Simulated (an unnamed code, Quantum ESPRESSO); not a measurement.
## CaO (001), rock salt: a film clamped to its substrate

A thin film takes the in-plane lattice of its substrate and is free along the normal. How do the free axis and the stress follow the misfit? The strained cell has c along the film normal; unstrained it is a = 3.3706 Å, b = 3.3706 Å, c = 4.7668 Å, α = 90.00°, β = 90.00°, γ = 90.00°, with 4 atoms.

Calculated with the unnamed code, PBEsol, PAW files of the set soft_1, cutoff 600 eV, Fermi–Dirac smearing 0.02 eV, k-mesh 8×8×6, no spin polarisation, no spin-orbit coupling.

Relaxed positions at 0 %:

```csv
atom,x,y,z
Ca,0.0000,0.0000,0.0000
Ca,0.5000,0.5000,0.5000
O,0.0000,0.0000,0.5000
O,0.5000,0.5000,0.0000
```

```
ε∥ (%)   a (Å)   c (Å)  ε⊥ (%)  σ (GPa, tension positive)
    −3  3.2695  4.8461   1.664                      −9.45
    −2  3.3032  4.8185   1.085                      −5.88
     0  3.3706  4.7668   0.000                       0.00
     1  3.4043  4.7426  −0.506                       2.40
     2  3.4380  4.7196  −0.990                       4.48
     3  3.4717  4.6975  −1.452                       6.29
```

**Question.** A film of this kind shows the reflection with d = c/4 at 2θ = 80.029° (Cu Kα1, λ = 1.5406 Å). What are its in-plane strain and stress?

Least squares with y = y0 + y1 ε + y2 ε² (ε in %) gives ε⊥ = 0.001 + (−0.5191) ε + (0.0117) ε² and σ = −0.01 + (2.612) ε + (−0.174) ε² GPa. The linear terms put the ratio of free to applied strain at −0.519 and the biaxial modulus at 261 GPa.

Bragg's law gives c = 4λ/(2 sin θ) = 4.7921 Å, so ε⊥ = 0.531 %. Solving the quadratic for the root near zero gives ε∥ = −1.00 % and σ = −2.79 GPa. The run was made at −1 % and its stress is −2.75 GPa.

For a cubic crystal strained in (001), ε⊥/ε∥ = −R with R = 2C12/C11, the modulus is C11 + C12 − 2C12²/C11 = C11(1 + R/2 − R²/2), so C11 = 232 GPa and C12 = 60 GPa.

The negative ε² term means that the crystal stiffens in compression and softens in tension.

The same fit over all rows at other levels or in other programs gives the strain ratio = −0.518 with PBEsol (Quantum ESPRESSO, GBRV).

Wall times in the study that this comes from, which may hold more runs than are used here (PBEsol, CaO), on shared hosts:

| program | run | atoms | k-mesh | cutoff | hardware | runs | wall time |
| --- | --- | --- | --- | --- | --- | --- | --- |
| unnamed code | cell relaxation | 2 | 10×10×10 | 600 eV | 8 threads of Arm Neoverse N1 | 1 | 3.3 s |
| unnamed code | cell relaxation and bands | 4 | 8×8×6 | 600 eV | 8 threads of Arm Neoverse N1 | 7 | 7.8 to 11 s each |

[Logs are printed without paths, hosts, clocks, repeated set-up lines and the standing remarks that a program may print on its own settings, such as how far it seeks lower states.]

[This study's Quantum ESPRESSO runs used version 7.5.]
